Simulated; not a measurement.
## BiN (model cell, started as zinc blende), mode at q = (0, -0.5, -0.5) of 107.0i cm⁻¹, pattern of space group no. 4: energy from the parent against largest atomic shift, fitted and tested on a withheld row

System: BiN (model cell, started as zinc blende), mode at q = (0, -0.5, -0.5) of 107.0i cm⁻¹, pattern of space group no. 4, 2 Bi and 2 N in the cell. Cell as run: a = 3.875, b = 3.875, c = 5.480 Å, angles 90.0, 90.0, 90.0°, 4 atoms. From the study “BiN (model cell, started as zinc blende): a soft mode frozen in”.

Method: DFT PBEsol, scalar-relativistic, plane waves, PAW. Settings shared by all rows: cutoff 420 eV, Methfessel-Paxton occupations, smearing width 0.2 eV. Each path keeps the symmetry of its pattern, so a lower phase may lie along a pattern not tried. Spin-orbit coupling is left out, which can matter for the heavy elements here. A phonon run warned that its eigensolver left some bands unconverged in a pass. The starting cell was built on a prototype and not taken from a measurement, so the phase need not exist.

The table, with one value held back:

```tsv
largest atomic shift (Å)	energy from the parent (meV/atom)
0	0.00
0.04	-0.12
0.08	-0.56
0.14	-1.64
0.22	-2.93
0.32	-0.98
0.45	?
```

**Question.** Fit the rows given and predict the energy from the parent at largest atomic shift = 0.45 Å.

**Law.** Measured from the parent, where it is zero, the energy is expanded in even powers of the amplitude, as for a mode whose two signs are alike. In symbols, E = c2 u² + c4 u⁴ + c6 u⁶, with energy from the parent in meV/atom.

**Fit.** Least squares on 5 rows gives c2 = -95.6325, c4 = 618.443 and c6 = 2168.32.

```tsv
largest atomic shift (Å)	computed	fit	computed − fit
0.04	-0.12	-0.151	0.031
0.08	-0.56	-0.586	0.026
0.14	-1.64	-1.620	-0.020
0.22	-2.93	-2.934	0.004
0.32	-0.98	-0.980	0.000
```

The quadratic term is negative, so the parent is unstable along this mode; the fit's minimum lies at u = 0.243 Å, 3.04 meV/atom down.

**Prediction.** At largest atomic shift = 0.45 Å the law predicts 24.000 meV/atom. The computed value is 24.08 meV/atom, 0.080 above the prediction (0.3 % of it). The row lies beyond the fitted rows, so this is an extrapolation. The miss is 4 times the rms residual of the fit, 0.020.

Wall times in the study that this comes from, which may hold more runs than are used here (PBEsol, BiN, cutoff 420 eV), all on 4 threads of Arm Neoverse V1, shared host:

| run | atoms | k-mesh | q-mesh | runs | wall time |
| --- | --- | --- | --- | --- | --- |
| SCF | 2 | 6×6×6 | – | 1 | 1.1 s |
| cell relaxation | 2 | 14×14×14 | – | 1 | 12 s |
| cell relaxation | 2 | 16×16×16 | – | 1 | 10 s |
| DFPT phonons | 2 | 16×16×16 | – | 1 | 19 s |
| DFPT phonons | 2 | 16×16×16 | 4×4×4 | 1 | 8.8 min |
| SCF | 4 | 12×12×8 | – | 22 | 5.9 to 42 s each |
| cell relaxation | 4 | 12×12×8 | – | 3 | 23 s to 8.4 min each |
| cell relaxation | 4 | 8×8×6 | – | 1 | 28 s |
| DFPT phonons | 4 | 8×8×6 | – | 1 | 35 s |
| DFPT phonons | 4 | 12×12×8 | – | 1 | 3.5 min |

[Logs are printed without paths, hosts, clocks, repeated set-up lines and the standing remarks that a program may print on its own settings, such as how far it seeks lower states.]

[Hosts, paths, dates, database ids (printed as entryN), source tags and the programs' standing remarks are cut or masked in the printed files.]
